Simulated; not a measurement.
Computed results, one entry a study.

```
Phonon-limited resistivity of TaAgPt in the AlB2 type
1.0
     4.57247    0.00000    0.00000
    -2.28624    3.95987    0.00000
     0.00000    0.00000    2.76825
Ta Ag Pt
1 1 1
Direct
  0.00000 0.00000 0.00000
  0.33333 0.66667 0.50000
  0.66667 0.33333 0.50000
# method: DFT PBE, scalar-relativistic, plane waves, PAW; PAW set soft_1
# program: unnamed code
# settings of one run: cutoff 420 eV, 9×9×9 k-mesh, Methfessel-Paxton occupations, smearing width 0.2 eV, 12×12×16 scattering mesh, 3×3×3 q-mesh, PAW set soft 1
# cost: 9 runs, 58 min in all on 4 threads of Arm Neoverse V1, shared host (the runs of this entry)
# notes: The structure was built from a prototype and need not be the compound’s stable phase. The program’s warnings: phonon interpolation lacks quadrupole term. No spin–orbit coupling, which matters for Pt and Ta. The structure is a hand-built model. The imaginary mode of the coarsest meshes is gone at the same wavevector on the finer ones. In the run quoted no mode is imaginary at the wavevectors of the 3×3×3 mesh; another run of the session found or stopped at an imaginary mode. Only scattering by harmonic phonons counts; impurities, grain boundaries and thermal expansion are left out. The structure was built by hand as an ordered model, and its stability against other phases was not tested.
# run: PBE, q 3×3×3, k 9×9×9, scattering 12×12×16
# coupling constant λ: 0.72
# log mean phonon energy ħω_log: 9.20 meV
# states at the Fermi level: 0.913 states/eV/spin/cell
# resistivity at 300 K: 35.2, 35.2, 20.8 μΩ cm (xx, yy, zz)
# Drude plasma energy: 4.87, 4.87, 6.99 eV (xx, yy, zz)
# resistivity times mean free path: 12.2, 12.2, 6.28 × 10⁻¹⁶ Ω m² (xx, yy, zz)
# Hall coefficient at 300 K: 20, 20, 59 (field along x, y, z) × 10⁻¹¹ m³/C
# change between its two finest scattering meshes: λ 5 %
# time of that run: 25 min
```

[Logs are printed without paths, hosts, clocks, repeated set-up lines and the standing remarks that a program may print on its own settings, such as how far it seeks lower states.]

[Hosts, paths, dates, database ids (printed as entryN), source tags and the programs' standing remarks are cut or masked in the printed files.]
